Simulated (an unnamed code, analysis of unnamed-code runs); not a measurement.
# Na3BrO (Pm-3m), nudged elastic band: V_Na hop (4.5 Å) (q = 0)

Aim: the barrier of one jump in Na3BrO (Pm-3m) at charge 0: V_Na hop (4.5 Å). The model is a cell of 60 host atoms with 1 Na taken out; Na is the atom that moves.

Main program and level: unnamed code; plane-wave PAW DFT, PBEsol; nudged elastic band between two relaxed defect structures.

### Step 1. The structure

The cell holds 59 atoms: 35 Na, 12 Br and 12 O. Its edges and angles: a = 10.156 Å, b = 12.847 Å, c = 9.084 Å, α = 90.0°, β = 90.0°, γ = 108.4°. It derives from Na3BrO (space group Pm-3m). Nearest the centre at fractional (0.833, 0.333, 0.500): Br54 at 2.27 Å, Na22 at 2.27 Å, Na18 at 2.27 Å, Na3 at 2.27 Å, Br26 at 2.27 Å, O29 at 3.21 Å, O15 at 3.21 Å, O13 at 3.21 Å.

The cell's shortest repeat is 9.1 Å.

### Step 2. Relaxation of the start point, charge 0

The ends come first: from an unrelaxed start the top is counted from too high an energy, and the barrier comes out too low. Small random displacements break the symmetry of the ideal sites, so that the defect can distort if it gains by it. The cell holds an odd number of electrons, so the run is spin-polarised with the moment held at 1 μB.

Contents of q0_M1.start/input.yaml:

```yaml
crystal:
  lattice:
    - [9.08406471, 4.54203236, 0.0]
    - [-9.08406471, 9.08406471, 0.0]
    - [0.0, 0.0, 9.08406471]
  atoms:
    - { symbol: Na, position: [0.16666667, 0.16666667, 0.25] }
    - { symbol: Na, position: [0.5, 0.0, 0.25] }
    - { symbol: Na, position: [0.83333333, 0.33333333, 0.25] }
    - { symbol: Na, position: [0.16666667, 0.41666667, 0.25] }
    - { symbol: Na, position: [0.5, 0.25, 0.25] }
    - { symbol: Na, position: [0.83333333, 0.08333333, 0.25] }
    - { symbol: Na, position: [0.0, 0.25, 0.0] }
    - { symbol: Na, position: [0.33333333, 0.08333333, 0.0] }
    - { symbol: Na, position: [0.66666667, 0.41666667, 0.0] }
    - { symbol: Br, position: [0.0, 0.0, 0.0] }
    - { symbol: Br, position: [0.33333333, 0.33333333, 0.0] }
    - { symbol: Br, position: [0.66666667, 0.16666667, 0.0] }
    - { symbol: O, position: [0.0, 0.25, 0.25] }
    - { symbol: O, position: [0.33333333, 0.08333333, 0.25] }
    - { symbol: O, position: [0.66666667, 0.41666667, 0.25] }
    - { symbol: Na, position: [0.16666667, 0.16666667, 0.75] }
    - { symbol: Na, position: [0.5, 0.0, 0.75] }
    - { symbol: Na, position: [0.83333333, 0.33333333, 0.75] }
    - { symbol: Na, position: [0.16666667, 0.41666667, 0.75] }
    - { symbol: Na, position: [0.5, 0.25, 0.75] }
    - { symbol: Na, position: [0.83333333, 0.08333333, 0.75] }
    - { symbol: Na, position: [0.0, 0.25, 0.5] }
    - { symbol: Na, position: [0.33333333, 0.08333333, 0.5] }
    - { symbol: Br, position: [0.0, 0.0, 0.5] }
    - { symbol: Br, position: [0.33333333, 0.33333333, 0.5] }
    - { symbol: Br, position: [0.66666667, 0.16666667, 0.5] }
    - { symbol: O, position: [0.0, 0.25, 0.75] }
    - { symbol: O, position: [0.33333333, 0.08333333, 0.75] }
    - { symbol: O, position: [0.66666667, 0.41666667, 0.75] }
    - { symbol: Na, position: [0.16666667, 0.66666667, 0.25] }
    - { symbol: Na, position: [0.5, 0.5, 0.25] }
    - { symbol: Na, position: [0.83333333, 0.83333333, 0.25] }
    - { symbol: Na, position: [0.16666667, 0.91666667, 0.25] }
    - { symbol: Na, position: [0.5, 0.75, 0.25] }
    - { symbol: Na, position: [0.83333333, 0.58333333, 0.25] }
    - { symbol: Na, position: [0.0, 0.75, 0.0] }
    - { symbol: Na, position: [0.33333333, 0.58333333, 0.0] }
    - { symbol: Na, position: [0.66666667, 0.91666667, 0.0] }
    - { symbol: Br, position: [0.0, 0.5, 0.0] }
    - { symbol: Br, position: [0.33333333, 0.83333333, 0.0] }
    - { symbol: Br, position: [0.66666667, 0.66666667, 0.0] }
    - { symbol: O, position: [0.0, 0.75, 0.25] }
    - { symbol: O, position: [0.33333333, 0.58333333, 0.25] }
    - { symbol: O, position: [0.66666667, 0.91666667, 0.25] }
    - { symbol: Na, position: [0.16666667, 0.66666667, 0.75] }
    - { symbol: Na, position: [0.5, 0.5, 0.75] }
    - { symbol: Na, position: [0.83333333, 0.83333333, 0.75] }
    - { symbol: Na, position: [0.16666667, 0.91666667, 0.75] }
    - { symbol: Na, position: [0.5, 0.75, 0.75] }
    - { symbol: Na, position: [0.83333333, 0.58333333, 0.75] }
    - { symbol: Na, position: [0.0, 0.75, 0.5] }
    - { symbol: Na, position: [0.33333333, 0.58333333, 0.5] }
    - { symbol: Na, position: [0.66666667, 0.91666667, 0.5] }
    - { symbol: Br, position: [0.0, 0.5, 0.5] }
    - { symbol: Br, position: [0.33333333, 0.83333333, 0.5] }
    - { symbol: Br, position: [0.66666667, 0.66666667, 0.5] }
    - { symbol: O, position: [0.0, 0.75, 0.75] }
    - { symbol: O, position: [0.33333333, 0.58333333, 0.75] }
    - { symbol: O, position: [0.66666667, 0.91666667, 0.75] }
basis:
  ecutwfc: 420
  xc_grid: 2
hamiltonian:
  xc: pbesol
kpoints:
  mp_grid: { grid: [1, 1, 1], shift: [0.25, 0.25, 0.25] }
magnetization:
  spin_polarized: true
  initial_magnetization: 1
  spin_locking: { lock_magnetization: hard }
scf:
  occupations: { method: fixed }
  max_iter: 100
output:
  forces: true
relax:
  f_tol: 0.02
  max_steps: 70
  random_displacement: { amplitude: 0.03, seed: 4571 }
```

Command:

```console
dft run input.yaml --threads 32 --pin off --max-ram 84787MiB --backend cuda --events-out ev --progress --plain --runs-dir out --max-vram 78GiB
```

What it wrote:

```text
[...]
Engine: dft, aarch64-unknown-linux-gnu
[...]
Pseudopotential: Na, paw, valence charge 9, recommended cutoff 420 eV (normal), Na.paw
Pseudopotential: Br, paw, valence charge 7, recommended cutoff 420 eV (normal), Br.paw
Pseudopotential: O, paw, valence charge 6, recommended cutoff 420 eV (normal), O.paw
Functional definition: PBEsol
[...]
Crystal: 59 atoms, lattice volume = 1124.429 Å³
Basis set: ecut = 420 eV, 22007 PW (Γ), exchange–correlation on 144×180×128 points (8 copies of the dense FFT grid, shifted against one another)
Bands: 295, of which v1, the nominal top of the filled ones, is band 236 counted from 1 (235 counted from 0)
[...]
k-points: 1
[...]
spin=Collinear: Resta preconditioning applied to the charge; magnetization (m = ρ↑ − ρ↓) channel mixes plain (no charge-response kernel on spin).
SCF iter   2: F=—  HF=-91284.830984 eV  |F-HF|=—  |Δ(HF+E_count)|=    1.75e1  Δρ=2.44e-2 (↑2.04e-2 ↓2.44e-2)  dr2=3.01e1  dr2_m=4.05e-1  M=1.000 μB ∫|m|=1.059 μB  β_m=0.50  ethr=3.10e-3  ⟨swp⟩=2.0  Hψ [...]
[...]
SCF iter  19: F=-91272.480749 eV  HF=-91272.480749 eV  |F-HF|=1.46e-7  |Δ(HF+E_count)|=   3.62e-8  Δρ=4.05e-6 (↑1.00e-6 ↓4.05e-6)  dr2=2.99e-7  dr2_m=4.24e-8  M=1.000 μB ∫|m|=1.126 μB  ethr=3.59e-10   [...]
SCF 1 converged in 19 iterations: F = -91272.480749 eV  dr2 = 2.99e-7
[...]
relax step   1: F+E_penalty+E_count = -91272.48074910 eV  Δ(F+E_penalty+E_count) = +0.000e0 eV  max|allowed force component| = 9.846e-1 eV/Å  Δτ_max = 0.0000 Å  (19 SCF iters, dr2 threshold 1.00e-5 eV [...]
[...]
SCF 5 converged in 18 iterations: F = -91272.932140 eV  dr2 = 1.15e-9
relax step   5: F+E_penalty+E_count = -91272.93213985 eV  Δ(F+E_penalty+E_count) = -9.640e-4 eV  max|allowed force component| = 3.825e-3 eV/Å  Δτ_max = 0.0111 Å  (18 SCF iters, accepted)
SCF converged after 18 iterations
[...]
```

It took 7.5 s on 1 × NVIDIA GB200 with 32 threads of Arm Neoverse V2, shared host; peak memory 1.5 GiB.

Relaxation path:

```tsv
step	energy less that of the first step (eV)	largest force component (eV/Å)
1	0.0000	0.9846
2	-0.3348	0.2473
3	-0.4213	0.1520
4	-0.4504	0.0317
5	-0.4514	0.0038
```

The atoms that moved most (Å, from the sites as typed, ahead of the random displacement, the mean shift of all atoms taken out):

```tsv
atom	dx	dy	dz	length
Na20	-0.002	0.025	-0.193	0.194
Na35	0.002	-0.025	0.193	0.194
Na5	-0.003	0.026	0.184	0.186
Na50	0.002	-0.026	-0.184	0.186
Na18	-0.029	-0.002	-0.177	0.179
Na31	0.029	0.001	0.177	0.179
Na46	0.029	-0.003	-0.173	0.175
Na3	-0.029	0.003	0.173	0.175
```

Neighbours of Na22 at the end:

```tsv
atom	distance (Å)
O13	2.266
O27	2.267
Br25	3.086
Br24	3.166
Na18	3.169
Na3	3.169
Na1	3.190
Na16	3.192
Na4	3.219
Na6	3.221
Na21	3.223
Na19	3.223
```

Read from the output:

```yaml
free_energy: -91272.9321 eV
total_moment: 1 μB
integral_of_the_absolute_spin_density: 1.128 μB
spin_contamination: 0.004459
r_m_s_move_of_the_farther_half_of_the_atoms: 0.05505 Å
largest_move_from_the_ideal_geometry_of_this_structure_a_common_shift_of_the_far_atoms_taken_out: 0.1947 Å
```

The relaxation gained 0.451 eV and ended with a largest force component of 0.0038 eV/Å.

### Step 3. Relaxation of the end point, charge 0

The end point is relaxed in the same cell and settings, so that the two energies compare. Atoms more than 3.2 Å from the middle of the hop start where the first relaxation left them, the nearer ones on or close to their ideal places, with small random displacements.

Contents of q0_M1.end/input.yaml:

```yaml
crystal:
  lattice:
    - [9.08406471, 4.54203236, 0.0]
    - [-9.08406471, 9.08406471, 0.0]
    - [0.0, 0.0, 9.08406471]
  atoms:
    - { symbol: Na, position: [0.1663666, 0.16812463, 0.24384721] }
    - { symbol: Na, position: [0.50010564, 0.001092, 0.25039126] }
    - { symbol: Na, position: [0.83333333, 0.33333333, 0.25] }
[... 1 atom line left out ...]
    - { symbol: Na, position: [0.50159076, 0.25244732, 0.27029001] }
[... 7 atom lines left out ...]
    - { symbol: O, position: [-0.00191808, 0.25090475, 0.25057857] }
[... 1 atom line left out ...]
    - { symbol: O, position: [0.66653743, 0.41716166, 0.23785667] }
[... 2 atom lines left out ...]
    - { symbol: Na, position: [0.83333333, 0.33333333, 0.75] }
[... 1 atom line left out ...]
    - { symbol: Na, position: [0.50158012, 0.25232979, 0.72876312] }
[... 1 atom line left out ...]
    - { symbol: Na, position: [-0.333333, 0.416667, 0.5] }
[... 3 atom lines left out ...]
    - { symbol: Br, position: [0.66666667, 0.16666667, 0.5] }
    - { symbol: O, position: [-0.00190478, 0.25097732, 0.7491256] }
[... 1 atom line left out ...]
    - { symbol: O, position: [0.66655821, 0.41703211, 0.76217326] }
[... 5 atom lines left out ...]
    - { symbol: Na, position: [0.83153296, 0.58187987, 0.2711951] }
[... 18 atom lines left out ...]
    - { symbol: Br, position: [0.0, 0.5, 0.5] }
[... 4 atom lines left out ...]
    - { symbol: O, position: [0.66658607, 0.91707056, 0.75031802] }
basis:
  ecutwfc: 420
  xc_grid: 2
hamiltonian:
  xc: pbesol
kpoints:
  mp_grid: { grid: [1, 1, 1], shift: [0.25, 0.25, 0.25] }
magnetization:
  spin_polarized: true
  initial_magnetization: 1
  spin_locking: { lock_magnetization: hard }
scf:
  occupations: { method: fixed }
  max_iter: 100
output:
  forces: true
relax:
  f_tol: 0.02
  max_steps: 70
  random_displacement: { amplitude: 0.01, seed: 4571 }
```

What it wrote:

```text
[...]
Crystal: 59 atoms, lattice volume = 1124.429 Å³
Basis set: ecut = 420 eV, 22007 PW (Γ), exchange–correlation on 144×180×128 points (8 copies of the dense FFT grid, shifted against one another)
Bands: 295, of which v1, the nominal top of the filled ones, is band 236 counted from 1 (235 counted from 0)
[...]
k-points: 1
[...]
SCF iter   2: F=—  HF=-91284.634980 eV  |F-HF|=—  |Δ(HF+E_count)|=    1.75e1  Δρ=2.54e-2 (↑2.04e-2 ↓2.54e-2)  dr2=3.10e1  dr2_m=5.12e-1  M=1.000 μB ∫|m|=1.060 μB  β_m=0.50  ethr=3.10e-3  ⟨swp⟩=2.0  Hψ [...]
[...]
SCF iter  20: F=-91272.290040 eV  HF=-91272.290040 eV  |F-HF|=4.77e-7  |Δ(HF+E_count)|=   1.59e-8  Δρ=5.94e-6 (↑1.22e-6 ↓5.94e-6)  dr2=6.58e-7  dr2_m=8.26e-8  M=1.000 μB ∫|m|=1.125 μB  ethr=5.73e-10   [...]
SCF 1 converged in 20 iterations: F = -91272.290040 eV  dr2 = 6.58e-7
[...]
relax step   1: F+E_penalty+E_count = -91272.29003972 eV  Δ(F+E_penalty+E_count) = +0.000e0 eV  max|allowed force component| = 1.005e0 eV/Å  Δτ_max = 0.0000 Å  (20 SCF iters, dr2 threshold 1.00e-5 eV, [...]
[...]
SCF 4 converged in 21 iterations: F = -91272.931683 eV  dr2 = 5.95e-9
[...]
SCF 5 converged in 6 iterations: F = -91272.931683 eV  dr2 = 3.69e-10
relax step   5: F+E_penalty+E_count = -91272.93168335 eV  Δ(F+E_penalty+E_count) = -2.357e-9 eV  max|allowed force component| = 1.295e-2 eV/Å  Δτ_max = 0.0000 Å  (6 SCF iters, accepted)
SCF converged after 6 iterations
[...]
```

The job ended after 6.2 s (1 × NVIDIA GB200 with 32 threads; peak memory 1.5 GiB).

Relaxation path:

```tsv
step	energy less that of the first step (eV)	largest force component (eV/Å)
1	0.0000	1.0046
2	-0.4344	0.4416
3	-0.6337	0.1096
4	-0.6416	0.0129
5	-0.6416	0.0130
```

The atoms that moved most (Å, from the sites as typed, ahead of the random displacement):

```tsv
atom	dx	dy	dz	length
Na16	-0.020	-0.009	-0.233	0.234
Na31	-0.021	-0.011	-0.233	0.234
Na46	-0.020	-0.006	0.230	0.231
Na1	-0.018	-0.004	0.230	0.231
Na4	-0.003	-0.024	0.215	0.216
Na21	0.006	0.025	-0.208	0.210
Na20	-0.001	-0.025	0.206	0.208
Na19	0.002	-0.026	-0.205	0.207
```

Neighbours of Na22 at the end:

```tsv
atom	distance (Å)
O29	2.266
O15	2.266
Br25	3.086
Br56	3.163
Na18	3.163
Na3	3.164
Na46	3.191
Na31	3.193
Na50	3.220
Na20	3.221
Na35	3.221
Na5	3.224
```

Read from the output:

| Item | Value |
| --- | --- |
| free energy | -91272.9317 eV |
| total moment | 1 μB |
| integral of the absolute spin density | 1.128 μB |
| spin contamination | 0.004469 |
| r.m.s. move of the farther half of the atoms | 0.06194 Å |
| largest move from the ideal geometry of this structure, a common shift of the far atoms taken out | 0.2019 Å |

The relaxation gained 0.642 eV and ended with a largest force component of 0.013 eV/Å. The end lies within 1 meV of the start.

[end of part 1 of 3]

[Logs are printed without paths, hosts, clocks, repeated set-up lines and the standing remarks that a program may print on its own settings, such as how far it seeks lower states.]

[Hosts, paths, dates, database ids (printed as entryN), source tags and the programs' standing remarks are cut or masked in the printed files.]
